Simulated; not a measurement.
Computed results, one entry a study.

```cif
data_sro
_symmetry_space_group_name_H-M 'F-43m'
_symmetry_Int_Tables_number 216
_cell_length_a 5.5390
_cell_length_b 5.5390
_cell_length_c 5.5390
_cell_angle_alpha 90.000
_cell_angle_beta 90.000
_cell_angle_gamma 90.000
_cell_volume 169.94
loop_
_atom_site_label
_atom_site_type_symbol
_atom_site_symmetry_multiplicity
_atom_site_Wyckoff_symbol
_atom_site_fract_x
_atom_site_fract_y
_atom_site_fract_z
_atom_site_occupancy
Sr1 Sr 4 a 0.00000 0.00000 0.00000 1
O1 O 4 d 0.25000 0.25000 0.75000 1
_calc_subject 'SrO (model cell, started as zinc blende): the cell at rest'
_calc_method 'DFT PBEsol, scalar-relativistic, plane waves, PAW; PAW set soft_1'
_calc_program 'unnamed code'
_calc_settings_of_one_run 'cutoff 420 eV, 8×8×8 k-mesh, fixed occupations, PAW set soft 1'
_calc_cost '3 runs, 3.6 s in all on 4 threads of AMD EPYC 9R14 (Zen 4), shared host (the runs of this entry)'
_calc_notes 'The structure was built from a prototype and need not be the compound’s stable phase. The PAW files were made for PBE and serve the other functionals too. The starting cell was built on a prototype and not taken from a measurement, so the phase need not exist.'
_calc_space_group_after_relaxation_within_0p01_a 'F-43m'
_calc_lattice_constant_a '5.539 Å'
_calc_lattice_constant_b '5.539 Å'
_calc_lattice_constant_c '5.539 Å'
_calc_volume_per_atom '21.2 Å³'
_calc_gap_on_the_k_mesh '2.45 eV'
```

[Logs are printed without paths, hosts, clocks, repeated set-up lines and the standing remarks that a program may print on its own settings, such as how far it seeks lower states.]

[Hosts, paths, dates, database ids (printed as entryN), source tags and the programs' standing remarks are cut or masked in the printed files.]
